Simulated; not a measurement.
# From HSE06 to G0W0: ZnGaAsSe (zincblende [110] superlattice) (Pmm2)

Wanted: the gap of ZnGaAsSe (zincblende [110] superlattice) (Pmm2) with a many-body correction, and the time that it takes.

Method: HSE06, then G0W0 on it, plane waves, PAW, in the unnamed code.

The structure was built from a prototype and need not be the compound's stable phase.

## (1) The starting structure

It takes space group Pmm2 (No. 25, orthorhombic). The conventional cell has a = 3.951 Å, b = 4.004 Å, c = 5.549 Å, α = 90.00°, β = 90.00°, γ = 90.00°. Zn has 2 As at 2.37 Å and 2 Se at 2.46 Å nearest. Nearest to Se lie 2 Zn at 2.46 Å and 2 Ga at 2.49 Å. Nearest to Ga lie 2 As at 2.39 Å and 2 Se at 2.49 Å. Nearest to As lie 2 Zn at 2.37 Å and 2 Ga at 2.39 Å. It derives from ZnSe. Farther neighbours and most contacts between anions are not listed.

The structure was relaxed with LDA. The runs that relaxed it are not among those shown.

The logs state that the PAW files were generated under PBE.

## (2) HSE06 levels on the mesh and at listed points

HSE06 mixes in a quarter of exact exchange at short range.

This step: DFT, HSE06, plane waves, PAW; PAW set soft_1.

The input, input.yaml:

```yaml
crystal:
  lattice:
    - [3.9505104482, 0.0, 0.0]
    - [0.0, 5.5491390833, 0.0001737521]
    - [0.0, 0.0001228615, 4.0037667313]
  atoms:
    - { symbol: Zn, position: [0.0, -0.0165961102, 0.2499566618] }
    - { symbol: Se, position: [0.5, 0.2475216495, 0.2500336111] }
    - { symbol: Ga, position: [0.5, 0.5139893716, 0.7500325306] }
    - { symbol: As, position: [0.0, 0.7550850892, 0.7499771965] }
kpoints:
  mp_grid: { grid: [4, 4, 4] }
  band_path:
    path:
      - [0.0, 0.0, 0.0]
      - [0.5, 0.0, 0.0]
      - [0.5, -0.5, 0.0]
      - [0.0, -0.5, 0.0]
      - [0.0, -0.5, 0.5]
      - [0.5, -0.5, 0.5]
      - [0.5, 0.0, 0.5]
      - [0.0, 0.0, 0.5]
    npoints: 1
hamiltonian:
  xc: hse06
  pseudopotentials: { kind: paw, paw: { folder: soft_1 } }
scf:
  occupations: { method: fixed }
  n_extra_bands: 5
output:
  eigenvalues: true
  write_density: true
  write_potential: true
  elf: true
  volumetric_format: npy
```

The run is started by

```bash
$ dft run input.yaml --threads 4 --pin off --max-ram 17510MiB --backend cpu --events-out ev --progress --plain --runs-dir out
```

Numbers of over 12 decimals in the logs are rounded to 6 here.

What it wrote:

```text
scf.n_extra_bands = 5 over 28 filled bands (N_el = 56.0): the run solves 33 bands
Engine: dft, aarch64-unknown-linux-gnu
Pseudopotentials: kind: paw
Pseudopotential: Zn, paw, valence charge 12, recommended cutoff 420 eV (normal), soft_1/Zn.paw
Pseudopotential: Se, paw, valence charge 16, recommended cutoff 420 eV (normal), soft_1/Se.paw
Pseudopotential: Ga, paw, valence charge 13, recommended cutoff 420 eV (normal), soft_1/Ga.paw
Pseudopotential: As, paw, valence charge 15, recommended cutoff 420 eV (normal), soft_1/As.paw
Functional definition: HSE06
  parameter a = 0.25
  parameter omega = 0.11/bohr
  exchange = pbe_x - a*pbe_x_sr(omega) + a*exact_x_sr(omega)
  correlation = pbe_c
davidson cushion auto → on  (no smearing: the cushion is to keep the highest requested band from converging to the state above it; pin scf.eigensolver.cushion to override)
Crystal: 4 atoms, lattice volume = 87.770 Å³
Basis set: ecut = 420 eV, 1719 PW (Γ)
Bands: 33, of which v1, the nominal top of the filled ones, is band 28 counted from 1 (27 counted from 0)
Symmetry: 2 space group operations
Space group: Pm (ITA 6), of the structure as read, at distance tolerance 4.4e-5 Å
k-points: 30 of 64 (time reversal used)
Non-local potential: Zn, projectors of the file, l = 0: 2, l = 1: 2, l = 2: 3, l = 3: 1
Non-local potential: Se, projectors of the file, l = 0: 2, l = 1: 2, l = 2: 3, l = 3: 1
Non-local potential: Ga, projectors of the file, l = 0: 2, l = 1: 2, l = 2: 3, l = 3: 1
Non-local potential: As, projectors of the file, l = 0: 2, l = 1: 2, l = 2: 3, l = 3: 1
PAW form: soft (Blöchl's): semilocal exchange-correlation on the pseudo side does not see the compensation charge
PAW frozen core: Zn, regenerated for the run's functional, and the local potential with it (the file was generated under x = pbe(κ = 0.804, μ = 0.219515), c = pbe(β = 0.066725))
PAW frozen core: Se, regenerated for the run's functional, and the local potential with it (the file was generated under x = pbe(κ = 0.804, μ = 0.219515), c = pbe(β = 0.066725))
PAW frozen core: Ga, regenerated for the run's functional, and the local potential with it (the file was generated under x = pbe(κ = 0.804, μ = 0.219515), c = pbe(β = 0.066725))
PAW frozen core: As, regenerated for the run's functional, and the local potential with it (the file was generated under x = pbe(κ = 0.804, μ = 0.219515), c = pbe(β = 0.066725))
PAW one-centre angular grid: Zn, 590 points (default); XC on 64 Gauss nodes
PAW one-centre angular grid: Se, 590 points (default); XC on 64 Gauss nodes
PAW one-centre angular grid: Ga, 590 points (default); XC on 64 Gauss nodes
PAW one-centre angular grid: As, 590 points (default); XC on 64 Gauss nodes
Initial density: superposition of atomic densities (chi_scale 0.1, normalization cell, long waves kept (reshape's long-wave potential 0.06 eV rms))
Initial wavefunctions: pseudopotential atomic-orbital guess
Functional: x = pbe(κ = 0.804, μ = 0.219515), c = pbe(β = 0.066725), warm-up for x = pbe(κ = 0.804, μ = 0.219515) + 0.25 (exact − pbe) at short range (hse, ω = 0.207870 Å⁻¹), c = pbe(β = 0.066725); HSE06 as pw.x's `hse` composes it (authors' and Libxc's form: `xc: wpbeh`)
SCF iter   1: F=—  HF=-17430.048929 eV  |F-HF|=—  |Δ(HF+E_count)|=         —  Δρ=5.90e-2  dr2=4.04e0  ethr=1.00e-1  ⟨swp⟩=6.2  Hψ=2944  notcnv=0
preconditioner: auto → none  [insulator: Δε(μ)=0.634 eV  Ē_g=13.234 eV  n_scr=28 (ndim 8)  ℏωp=23.8 eV  f_vac=0.013]
SCF iter   2: F=—  HF=-17429.279861 eV  |F-HF|=—  |Δ(HF+E_count)|=   7.69e-1  Δρ=3.01e-2  dr2=9.76e-1  ethr=7.22e-3  ⟨swp⟩=4.5  Hψ=2835  notcnv=0  defer=2
SCF iter   3: F=—  HF=-17428.967273 eV  |F-HF|=—  |Δ(HF+E_count)|=   3.13e-1  Δρ=1.46e-2  dr2=1.04e-1  ethr=1.74e-3  ⟨swp⟩=3.5  Hψ=2587  notcnv=0  defer=1
SCF iter   4: F=—  HF=-17428.966613 eV  |F-HF|=—  |Δ(HF+E_count)|=   6.59e-4  Δρ=7.69e-3  dr2=5.35e-2  ethr=1.85e-4  ⟨swp⟩=4.0  Hψ=2812  notcnv=0
iter 5 solved again at ethr=7.53e-7 eV; its pass at ethr=9.56e-5 eV (dr2=4.22e-4 eV) is discarded
SCF iter   5: F=—  HF=-17428.952132 eV  |F-HF|=—  |Δ(HF+E_count)|=   1.45e-2  Δρ=1.00e-3  dr2=4.35e-4  ethr=7.53e-7  ⟨swp⟩=4.2  Hψ=6273  notcnv=0
SCF iter   6: F=—  HF=-17428.952366 eV  |F-HF|=—  |Δ(HF+E_count)|=   2.35e-4  Δρ=6.08e-4  dr2=1.69e-4  ethr=7.53e-7  ⟨swp⟩=4.0  Hψ=2962  notcnv=0
SCF iter   7: F=—  HF=-17428.952390 eV  |F-HF|=—  |Δ(HF+E_count)|=   2.38e-5  Δρ=1.62e-4  dr2=1.97e-5  ethr=3.01e-7  ⟨swp⟩=4.0  Hψ=2891  notcnv=0
SCF iter   8: F=-17428.952388 eV  HF=-17428.952388 eV  |F-HF|=4.56e-7  |Δ(HF+E_count)|=   1.97e-6  Δρ=3.40e-5  dr2=7.02e-7  ethr=3.52e-8  ⟨swp⟩=4.0  Hψ=2751  notcnv=0
SCF 1 stopped early in 8 iterations: F = -17428.952388 eV  dr2 = 7.02e-7
  greatest PAW one-centre occupation: 1.000 electrons in one spin orbital (limit 2), on the Se atom at site 1 (counted from 0), in its partial waves of l = 2
Initial density: handed on by an earlier stage of this run
Initial wavefunctions: those handed on with the density
Functional: x = pbe(κ = 0.804, μ = 0.219515) + 0.25 (exact − pbe) at short range (hse, ω = 0.207870 Å⁻¹), c = pbe(β = 0.066725); HSE06 as pw.x's `hse` composes it (authors' and Libxc's form: `xc: wpbeh`)
Exchange kernel: α = 0.2500, screened, ω = 0.2079 Å⁻¹, Wigner–Seitz truncation, v(0) = 1038.2912 eV·Å³, q-mesh 4×4×4, nearest image of the exchange supercell L = 15.80 Å, pair-density grid 18×24×18, without the augmentation charges, whose exchange is taken in its separable form by FFT convolution over the k-point mesh (sized by the pseudopotential files, 27×40×27 at the most), smooth part of the exact exchange by density-matrix convolution
Frozen-core exchange: fock
SCF iter   1: F=—  HF=-17432.387520 eV  |F-HF|=—  |Δ(HF+E_count)|=         —  Δρ=1.89e-2  dr2=1.55e-1  ethr=1.25e-8  ⟨swp⟩=9.8  Hψ=7791  notcnv=0
preconditioner: auto → none  [insulator: Δε(μ)=1.243 eV  Ē_g=15.205 eV  n_scr=28 (ndim 8)  ℏωp=23.8 eV  f_vac=0.088]
[...]
SCF iter   3: F=—  HF=-17432.348118 eV  |F-HF|=—  |Δ(HF+E_count)|=   1.59e-2  Δρ=3.78e-3  dr2=5.73e-3  ethr=1.25e-8  ⟨swp⟩=7.2  Hψ=5708  notcnv=0
SCF iter   4: F=—  HF=-17432.347561 eV  |F-HF|=—  |Δ(HF+E_count)|=   5.57e-4  Δρ=1.27e-3  dr2=9.48e-4  ethr=1.25e-8  ⟨swp⟩=5.2  Hψ=4455  notcnv=0
SCF iter   5: F=—  HF=-17432.347669 eV  |F-HF|=—  |Δ(HF+E_count)|=   1.08e-4  Δρ=1.11e-4  dr2=1.43e-4  ethr=1.25e-8  ⟨swp⟩=4.2  Hψ=4092  notcnv=0
SCF iter   6: F=—  HF=-17432.348914 eV  |F-HF|=—  |Δ(HF+E_count)|=   1.25e-3  Δρ=6.21e-4  dr2=2.23e-4  ethr=1.25e-8  ⟨swp⟩=5.4  Hψ=4284  notcnv=0  defer=2
SCF iter   7: F=-17432.348816 eV  HF=-17432.348824 eV  |F-HF|=7.78e-6  |Δ(HF+E_count)|=   9.05e-5  Δρ=8.81e-5  dr2=7.80e-6  ethr=1.25e-8  ⟨swp⟩=4.9  Hψ=3587  notcnv=0
SCF 2 stopped early in 7 iterations: F = -17432.348816 eV  dr2 = 7.80e-6
hybrid outer 1: dexx = +2.409e-2 eV, tail = 1.63e-4 eV
Exchange kernel: α = 0.2500, screened, ω = 0.2079 Å⁻¹, Wigner–Seitz truncation, v(0) = 1038.2912 eV·Å³, q-mesh 4×4×4, nearest image of the exchange supercell L = 15.80 Å, pair-density grid 18×24×18, without the augmentation charges, whose exchange is taken in its separable form by FFT convolution over the k-point mesh (sized by the pseudopotential files, 27×40×27 at the most), smooth part of the exact exchange by density-matrix convolution
Frozen-core exchange: fock
SCF iter   1: F=—  HF=-17432.348443 eV  |F-HF|=—  |Δ(HF+E_count)|=         —  Δρ=6.60e-5  dr2=2.91e-6  ethr=1.46e-6  ⟨swp⟩=3.4  Hψ=2349  notcnv=0
preconditioner: auto → none  [insulator: Δε(μ)=1.236 eV  Ē_g=14.972 eV  n_scr=28 (ndim 8)  ℏωp=23.8 eV  f_vac=0.089]
SCF iter   2: F=—  HF=-17432.348450 eV  |F-HF|=—  |Δ(HF+E_count)|=   6.64e-6  Δρ=4.92e-5  dr2=1.35e-6  ethr=4.50e-9  ⟨swp⟩=4.9  Hψ=4164  notcnv=0  defer=4
iter 3 solved again at ethr=1.69e-10 eV; its pass at ethr=2.25e-9 eV (dr2=9.48e-8 eV) is discarded
SCF iter   3: F=—  HF=-17432.348449 eV  |F-HF|=—  |Δ(HF+E_count)|=   5.28e-7  Δρ=1.54e-5  dr2=1.07e-7  ethr=1.69e-10  ⟨swp⟩=2.8  Hψ=4764  notcnv=0
SCF iter   4: F=-17432.348449 eV  HF=-17432.348449 eV  |F-HF|=1.25e-8  |Δ(HF+E_count)|=   2.06e-8  Δρ=4.56e-6  dr2=3.03e-8  ethr=1.69e-10  ⟨swp⟩=3.9  Hψ=2510  notcnv=0
SCF 3 converged in 4 iterations: F = -17432.348449 eV  dr2 = 3.03e-8
hybrid outer 2: dexx = +2.881e-6 eV, tail = 1.57e-7 eV, Δε = 7.58e-3 eV (about 3.22e-4 eV left of the loop's levels)
NSCF: frozen V_eff on 8 k-points
hybrid SCF converged: 2 outer / 11 inner (+8 warm-up), last move |dexx| = 2.88e-6 eV, tail = 1.57e-7 eV
Stability not checked: this state was not tested for a lower state beside it, because the functional holds exact exchange (a hybrid, or Hartree-Fock), whose exchange loop this test does not read (fock_operator; see scf.lower_state_search)
Free energy (F): -17432.348449 eV
Frozen-core exchange: fock
Harris-Foulkes:  -17432.348449 eV  (|F-HF|=1.25e-8)
Internal energy: -17432.348449 eV  (E = F + TS)
E sigma→0 (E₀):  -17432.348449 eV
Fermi energy:    7.455106 eV
--- Per-component energies (eV) ---
  E_band       = -837.519313
  E_kinetic    = 467.418506
  E_local      = -8414.165829  (includes V_loc(G=0)·N_el)
  E_nonlocal   = -17.099794
  E_hartree    = 4347.151609
  E_xc         = -240.527788
  E_vxc        = -218.818505  (∫ρ·V_xc dr)
  E_exx        = -219.637099  (= α·E_x^exact, valence–valence)
  E_paw        = -7876.343769  (= ΣΔE_a)
  E_vpaw       = -909.878138  (= ΣTr[D̂ρ^β])
  E_aug_tail   = -0.000832  (compensation charges beyond the density's cutoff)
  E_ewald      = -5478.065167
  E_core_change = -1.078288  (= ΣΔE_core)
  E_smearing   = -0.000000  (= −TS)
  E_closure    = 0.000000  (closes the sum)
  Σ components = -17432.348449   (vs F -17432.348449, Δ=0.00e0)
--- Band table (eV; the first three rows and the last of 30) ---
  k-point 0: bands = [... 24 lower, 4.3247, 7.1352, 7.1399, 7.4551, 8.8792, 10.0106, 10.7988, 12.5926, ... 1 higher]
  k-point 1: bands = [... 24 lower, 4.7166, 4.7462, 5.9194, 6.8799, 10.5222, 11.0967, 12.8272, 12.9599, ... 1 higher]
  k-point 2: bands = [... 24 lower, 3.5485, 4.1254, 5.4687, 6.2974, 11.2036, 12.1603, 13.5513, 14.2391, ... 1 higher]
  k-point 29: bands = [... 24 lower, 3.1847, 3.2809, 3.9385, 4.4445, 12.3985, 12.5762, 13.6581, 14.1485, ... 1 higher]
```

It took 73 s on 4 threads of Arm Neoverse V1, shared host; peak memory 2.9 GiB; 4.6 min of CPU time.

Numbers from this step:

```
gap                     : 1.237 eV
valence top at          : Γ
conduction bottom at    : D
least direct gap        : 1.424 eV
exact-exchange fraction : 0.25
```

Over mesh and listed points the gap is 1.237 eV, from k = Γ to k = (0.500, -0.500, 0.000). The least direct gap found is 1.424 eV, at k = Γ.

Valence density in the cb plane at fractional x = 0.000, with atoms of Zn and As within 0.2 Å of it. It is the smooth field of the valence electrons, not physical close to the nuclei.

Ten steps, logarithmic in the rise over the least value, from '0' (0 e/Å³) to '9' (36 e/Å³), each cell a mean:
```
13798521111111
12466421122221
11222212246532
11111112369852
11000011479963
10000011358742
00000001124421
00000000111111
00000000001100
00000000000000
00000000000000
00000000000000
00000000000000
00000000000000
00000000000000
00111000000000
01222100000000
12566410000000
13798621000000
```
Columns run along c (4.0 Å), rows up along b (5.5 Å). Atoms in or near the plane, at fractional coordinates: Zn at (0.25, 0.98), As at (0.75, 0.76).

ELF in the cb plane at fractional x = 0.000, with atoms of Zn and As within 0.2 Å of it. It is the smooth field of the valence electrons, not physical close to the nuclei.

Ten even steps from '0' (0.00) to '9' (0.76), each cell a mean:
```
31000014899997
42000126998899
84211259974589
96322389831159
98423599620047
87322488731157
75201367765577
53100146777777
31000024677765
10000001355543
00000000123221
00000000001000
00000000000000
00111100000000
01111110000000
11111111000001
12111111111111
21000022344433
21000012577764
```
Columns run along c (4.0 Å), rows up along b (5.5 Å). Atoms in or near the plane, at fractional coordinates: Zn at (0.25, 0.98), As at (0.75, 0.76).

(Part 1 of 2 ends here.)

[Paths, hosts, dates, memory and timing lines, banners, echoed tables and standing remarks are left out of the program output.]

[Logs are printed without paths, hosts, clocks, repeated set-up lines and the standing remarks that a program may print on its own settings, such as how far it seeks lower states.]

[Runs of the session that timed out or met a known fault of the program may be left out.]

[Cells called generated may have been cut or substituted from an entry of the Crystallography Open Database or the Materials Project.]

[Hosts, paths, dates, database ids (printed as entryN), source tags and the programs' standing remarks are cut or masked in the printed files.]

[Where an RPA ε∞ is given, it is that of the G0W0 mesh and is not shown converged in it. Names of k-points follow the symmetry that the program found, which can be lower than the space group named. Band edges on a path are those of the sampled points; other points can move an edge, and change direct to indirect where valleys lie close.]

[Hybrid gaps are those of their k-mesh and are not shown converged in it.]
